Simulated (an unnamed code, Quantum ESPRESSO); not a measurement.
# Tuning the work function of Mo(100), part 5 of 7

Aim: how a monolayer of each of several elements shifts the work function of Mo(100).

Quantum ESPRESSO 7.5; plane-wave DFT, PBE, GBRV ultrasoft pseudopotentials; geometry by the unnamed code with PAW datasets.

So far. Step 8 (SCF with pw.x, Au overlayer): The covered face stands at 4.92 eV against 3.91 eV when clean. Step 8 (SCF with pw.x, Au overlayer): Inside the slab this potential holds the local part of the pseudopotentials, which can be repulsive at the nuclei; only its value in the vacuum has a meaning of its own.

## (9) Projections on atomic orbitals, Au overlayer

Au.pdos.in reads:

```
&projwfc
  prefix = 'Au.esm'
  outdir = './out'
  filpdos = 'Au.pdos'
  Emin = -12.458
  Emax = -0.458
  DeltaE = 0.1
  ngauss = 0
  degauss = 0.01
/
```

Launch:

```bash
$ OMP_NUM_THREADS=1 mpirun -n 4 projwfc.x -in Au.pdos.in > Au.pdos.out
```

Numbers of over 12 decimals in the logs are rounded to 6 here.

What it wrote:

```text
[banner, memory and clock lines left out]
Program PROJWFC v.7.5 starts

          URL

     ./out/Au.esm.save/

     IMPORTANT: XC functional enforced from input :
     Exchange-correlation= PBE
                           (   1   4   3   4   0   0   0)
     Any further DFT definition will be discarded
     Please, verify this is what you really want

     Check: negative core charge=   -0.000004

     negative rho (up, down):  4.914E-03 0.000E+00

     Gaussian broadening (read from input): ngauss,degauss=   0    0.010000

     Calling projwave ....
     one sub-group per band group will be used

     linear algebra parallelized on   4 procs

  Problem Sizes
  natomwfc =           74
  nx       =           37
  nbnd     =           49
  nkstot   =           15
  npwx     =         1903
  nkb      =          115

     Atomic states used for projection
     (read from pseudopotential files):

     state #   1: atom   1 (Mo ), wfc  1 (l=0 m= 1)
     state #   2: atom   1 (Mo ), wfc  2 (l=1 m= 1)
     state #   3: atom   1 (Mo ), wfc  2 (l=1 m= 2)
     state #   4: atom   1 (Mo ), wfc  2 (l=1 m= 3)
     state #   5: atom   1 (Mo ), wfc  3 (l=2 m= 1)
     state #   6: atom   1 (Mo ), wfc  3 (l=2 m= 2)
     state #   7: atom   1 (Mo ), wfc  3 (l=2 m= 3)
     state #   8: atom   1 (Mo ), wfc  3 (l=2 m= 4)
     state #   9: atom   1 (Mo ), wfc  3 (l=2 m= 5)
     state #  10: atom   1 (Mo ), wfc  4 (l=0 m= 1)
     state #  11: atom   1 (Mo ), wfc  5 (l=1 m= 1)
     state #  12: atom   1 (Mo ), wfc  5 (l=1 m= 2)
     state #  13: atom   1 (Mo ), wfc  5 (l=1 m= 3)
     state #  14: atom   2 (Mo ), wfc  1 (l=0 m= 1)
     state #  15: atom   2 (Mo ), wfc  2 (l=1 m= 1)
     state #  16: atom   2 (Mo ), wfc  2 (l=1 m= 2)
     state #  17: atom   2 (Mo ), wfc  2 (l=1 m= 3)
     state #  18: atom   2 (Mo ), wfc  3 (l=2 m= 1)
     state #  19: atom   2 (Mo ), wfc  3 (l=2 m= 2)
     state #  20: atom   2 (Mo ), wfc  3 (l=2 m= 3)
     state #  21: atom   2 (Mo ), wfc  3 (l=2 m= 4)
     state #  22: atom   2 (Mo ), wfc  3 (l=2 m= 5)
     state #  23: atom   2 (Mo ), wfc  4 (l=0 m= 1)
     state #  24: atom   2 (Mo ), wfc  5 (l=1 m= 1)
     state #  25: atom   2 (Mo ), wfc  5 (l=1 m= 2)
     state #  26: atom   2 (Mo ), wfc  5 (l=1 m= 3)
     state #  27: atom   3 (Mo ), wfc  1 (l=0 m= 1)
     state #  28: atom   3 (Mo ), wfc  2 (l=1 m= 1)
     state #  29: atom   3 (Mo ), wfc  2 (l=1 m= 2)
     state #  30: atom   3 (Mo ), wfc  2 (l=1 m= 3)
     state #  31: atom   3 (Mo ), wfc  3 (l=2 m= 1)
     state #  32: atom   3 (Mo ), wfc  3 (l=2 m= 2)
     state #  33: atom   3 (Mo ), wfc  3 (l=2 m= 3)
     state #  34: atom   3 (Mo ), wfc  3 (l=2 m= 4)
     state #  35: atom   3 (Mo ), wfc  3 (l=2 m= 5)
     state #  36: atom   3 (Mo ), wfc  4 (l=0 m= 1)
     state #  37: atom   3 (Mo ), wfc  5 (l=1 m= 1)
     state #  38: atom   3 (Mo ), wfc  5 (l=1 m= 2)
     state #  39: atom   3 (Mo ), wfc  5 (l=1 m= 3)
     state #  40: atom   4 (Mo ), wfc  1 (l=0 m= 1)
     state #  41: atom   4 (Mo ), wfc  2 (l=1 m= 1)
     state #  42: atom   4 (Mo ), wfc  2 (l=1 m= 2)
     state #  43: atom   4 (Mo ), wfc  2 (l=1 m= 3)
     state #  44: atom   4 (Mo ), wfc  3 (l=2 m= 1)
     state #  45: atom   4 (Mo ), wfc  3 (l=2 m= 2)
     state #  46: atom   4 (Mo ), wfc  3 (l=2 m= 3)
     state #  47: atom   4 (Mo ), wfc  3 (l=2 m= 4)
     state #  48: atom   4 (Mo ), wfc  3 (l=2 m= 5)
     state #  49: atom   4 (Mo ), wfc  4 (l=0 m= 1)
     state #  50: atom   4 (Mo ), wfc  5 (l=1 m= 1)
     state #  51: atom   4 (Mo ), wfc  5 (l=1 m= 2)
     state #  52: atom   4 (Mo ), wfc  5 (l=1 m= 3)
     state #  53: atom   5 (Mo ), wfc  1 (l=0 m= 1)
     state #  54: atom   5 (Mo ), wfc  2 (l=1 m= 1)
     state #  55: atom   5 (Mo ), wfc  2 (l=1 m= 2)
     state #  56: atom   5 (Mo ), wfc  2 (l=1 m= 3)
     state #  57: atom   5 (Mo ), wfc  3 (l=2 m= 1)
     state #  58: atom   5 (Mo ), wfc  3 (l=2 m= 2)
     state #  59: atom   5 (Mo ), wfc  3 (l=2 m= 3)
     state #  60: atom   5 (Mo ), wfc  3 (l=2 m= 4)
     state #  61: atom   5 (Mo ), wfc  3 (l=2 m= 5)
     state #  62: atom   5 (Mo ), wfc  4 (l=0 m= 1)
     state #  63: atom   5 (Mo ), wfc  5 (l=1 m= 1)
     state #  64: atom   5 (Mo ), wfc  5 (l=1 m= 2)
     state #  65: atom   5 (Mo ), wfc  5 (l=1 m= 3)
     state #  66: atom   6 (Au ), wfc  1 (l=2 m= 1)
     state #  67: atom   6 (Au ), wfc  1 (l=2 m= 2)
     state #  68: atom   6 (Au ), wfc  1 (l=2 m= 3)
     state #  69: atom   6 (Au ), wfc  1 (l=2 m= 4)
     state #  70: atom   6 (Au ), wfc  1 (l=2 m= 5)
     state #  71: atom   6 (Au ), wfc  2 (l=0 m= 1)
     state #  72: atom   6 (Au ), wfc  3 (l=1 m= 1)
     state #  73: atom   6 (Au ), wfc  3 (l=1 m= 2)
     state #  74: atom   6 (Au ), wfc  3 (l=1 m= 3)

[... projections of each state ...]
Lowdin Charges:

     Atom #   1: total charge =  13.9175, s =  2.3147,
     Atom #   1: total charge =  13.9175, p =  6.7075, pz=  2.1600, px=  2.2737, py=  2.2737,
     Atom #   1: total charge =  13.9175, d =  4.8953, dz2=  0.8178, dxz=  1.0588, dyz=  1.0588, dx2-y2=  0.9528, dxy=  1.0072,
     Atom #   2: total charge =  14.0575, s =  2.2494,
     Atom #   2: total charge =  14.0575, p =  6.9689, pz=  2.3407, px=  2.3141, py=  2.3141,
     Atom #   2: total charge =  14.0575, d =  4.8392, dz2=  0.7903, dxz=  1.1041, dyz=  1.1041, dx2-y2=  0.7671, dxy=  1.0737,
     Atom #   3: total charge =  13.9644, s =  2.2279,
     Atom #   3: total charge =  13.9644, p =  6.9063, pz=  2.3022, px=  2.3020, py=  2.3020,
     Atom #   3: total charge =  13.9644, d =  4.8302, dz2=  0.8229, dxz=  1.0616, dyz=  1.0616, dx2-y2=  0.8445, dxy=  1.0396,
     Atom #   4: total charge =  13.9970, s =  2.2337,
     Atom #   4: total charge =  13.9970, p =  6.9010, pz=  2.3057, px=  2.2976, py=  2.2976,
     Atom #   4: total charge =  13.9970, d =  4.8623, dz2=  0.7585, dxz=  1.1173, dyz=  1.1173, dx2-y2=  0.7656, dxy=  1.1035,
     Atom #   5: total charge =  14.0529, s =  2.2377,
     Atom #   5: total charge =  14.0529, p =  6.9413, pz=  2.3292, px=  2.3060, py=  2.3060,
     Atom #   5: total charge =  14.0529, d =  4.8739, dz2=  0.8754, dxz=  1.0177, dyz=  1.0177, dx2-y2=  0.9007, dxy=  1.0625,
     Atom #   6: total charge =  10.9285, s =  0.6234,
     Atom #   6: total charge =  10.9285, p =  0.7218, pz=  0.1604, px=  0.2807, py=  0.2807,
     Atom #   6: total charge =  10.9285, d =  9.5833, dz2=  1.9649, dxz=  1.9017, dyz=  1.9017, dx2-y2=  1.9183, dxy=  1.8967,
     Spilling Parameter:   0.0010

Note: The following floating-point exceptions are signalling: IEEE_DIVIDE_BY_ZERO IEEE_UNDERFLOW_FLAG
Note: The following floating-point exceptions are signalling: IEEE_DIVIDE_BY_ZERO IEEE_UNDERFLOW_FLAG
Note: The following floating-point exceptions are signalling: IEEE_DIVIDE_BY_ZERO IEEE_UNDERFLOW_FLAG
Note: The following floating-point exceptions are signalling: IEEE_DIVIDE_BY_ZERO IEEE_UNDERFLOW_FLAG
```

Projected DOS an atom over height of the atomic layer and energy from the Fermi level. Columns are the atomic layers from the bottom up.

Ten even steps from '0' (0.00 states/eV) to '9' (5.43 states/eV), each cell a mean:
```
322110
312131
301030
400020
310121
211120
222111
222221
222221
232312
233203
122119
012116
022227
001125
000013
000000
000000
000000
000000
000000
000000
```
Columns: height of the atomic layer (Å) from -4.02 to 4.02 (not evenly spaced); rows upwards: energy from the Fermi level (eV) from -8.00 to 1.20.

The atomic orbitals miss 0.1 % of the occupied states; for empty states the projections can miss much more.

## (10) Relaxation with the unnamed code, Pd overlayer

Level of this step: plane-wave DFT, PBE, unnamed-code PAW (unnamed code).

System of this step: Mo(100), 5 layers, one monolayer of Pd on hollow sites. The cell holds 6 atoms: 5 Mo and 1 Pd. Its edges and angles: a = 3.150 Å, b = 3.150 Å, c = 25.300 Å, α = 90.0°, β = 90.0°, γ = 90.0°. It derives from Mo. Vacuum lies along c.

input.yaml reads:

```yaml
crystal:
  lattice:
    - [3.15, 0.0, 0.0]
    - [0.0, 3.15, 0.0]
    - [0.0, 0.0, 25.3]
  atoms:
    - { symbol: Mo, position: [0.0, 0.0, 0.3280632411] }
    - { symbol: Mo, position: [0.5, 0.5, 0.3903162055] }
    - { symbol: Mo, position: [0.0, 0.0, 0.45256917] }
    - { symbol: Mo, position: [0.5, 0.5, 0.5148221344] }
    - { symbol: Mo, position: [0.0, 0.0, 0.5770750988] }
    - { symbol: Pd, position: [0.5, 0.5, 0.6523157595] }
kpoints:
  mp_grid: { grid: [8, 8, 1] }
hamiltonian:
  xc: pbe
scf:
  occupations: { method: fermi_dirac, width: 0.1 }
  convergence: { dr2_threshold: 1.0e-08 }
efield:
  axis: 3
  dipole_correction: true
  ramp_position: 0.97
  ramp_width: 0.04
relax:
  f_tol: 0.01
  constraints: [{ sites: [0, 1, 2] }]
output:
  write_potential: true
  write_density: true
  volumetric_format: npy
```

Launch:

```bash
$ dft run input.yaml --threads 4 --pin off --max-ram 8192MiB --backend cpu --events-out ev --progress --plain --runs-dir out
```

What it wrote:

```text
[...]
Crystal: 6 atoms, lattice volume = 251.039 Å³
Basis set: ecut = 420 eV, 4957 PW (Γ), exchange–correlation on 48×48×360 points (8 copies of the dense FFT grid, shifted against one another)
Bands: 53, of which v1, the nominal top of the filled ones, is band 44 counted from 1 (43 counted from 0)
Symmetry: 8 space group operations
[...]
atoms:
    - { symbol: Mo, position: [0.0, 0.0, 0.3280632411] }
    - { symbol: Mo, position: [0.500000, 0.500000, 0.3903162055] }
    - { symbol: Mo, position: [0.0, 0.0, 0.452569] }
    - { symbol: Mo, position: [0.500000, 0.500000, 0.515182] }
    - { symbol: Mo, position: [-4.481439741514016e-18, 0, 0.574203] }
    - { symbol: Pd, position: [0.500000, 0.500000, 0.637154] }
[key lines of the parts left out:]
SCF converged after 6 iterations
Free energy (F): -31749.777623 eV
Fermi energy:    5.050575 eV
Dipole field:    D = -0.033976 V/Å  (p = -0.047136 e·Å, saw-weighted, corrected)
Work function:   Φ+ = 4.8273 eV   Φ− = 3.9677 eV
```

Wall time 22 s (4 threads); peak memory 0.67 GiB.

Step by step:

```
step  energy less that of the first step (eV)  largest force component (eV/Å)
   1                                   0.0000                          1.2287
   2                                  -0.1777                          0.3762
   3                                  -0.2309                          0.1731
   4                                  -0.2322                          0.0691
   5                                  -0.2325                          0.0111
   6                                  -0.2325                          0.0039
```

The atoms that moved most (Å):

| atom | dx | dy | dz | length |
| --- | --- | --- | --- | --- |
| Pd6 | 0.000 | 0.000 | -0.384 | 0.384 |
| Mo5 | 0.000 | 0.000 | -0.073 | 0.073 |
| Mo4 | 0.000 | 0.000 | 0.009 | 0.009 |

The relaxation lowers the energy by 39 meV an atom. Held were the atoms numbered 1, 2 and 3; the forces quoted are those on the free ones.

Numbers from this step:

| Item | Value |
| --- | --- |
| free energy | -31749.7776 eV |
| energy at zero smearing | -31749.6766 eV |
| smearing term TS | 0.2021 eV |
| Fermi energy | 5.051 eV |
| work function of the upper face | 4.827 eV |
| work function of the lower face | 3.968 eV |
| dipole along the normal | -0.04714 e·Å |

(Part 5 of 7 ends here.)

[Logs are printed without paths, hosts, clocks, repeated set-up lines and the standing remarks that a program may print on its own settings, such as how far it seeks lower states.]

[Hosts, paths, dates, database ids (printed as entryN), source tags and the programs' standing remarks are cut or masked in the printed files.]

[Maps of the electrostatic potential energy from the unnamed code leave out the sawtooth potential of an applied field or a dipole correction, so their vacuum need not be flat; planar profiles and work functions include it.]
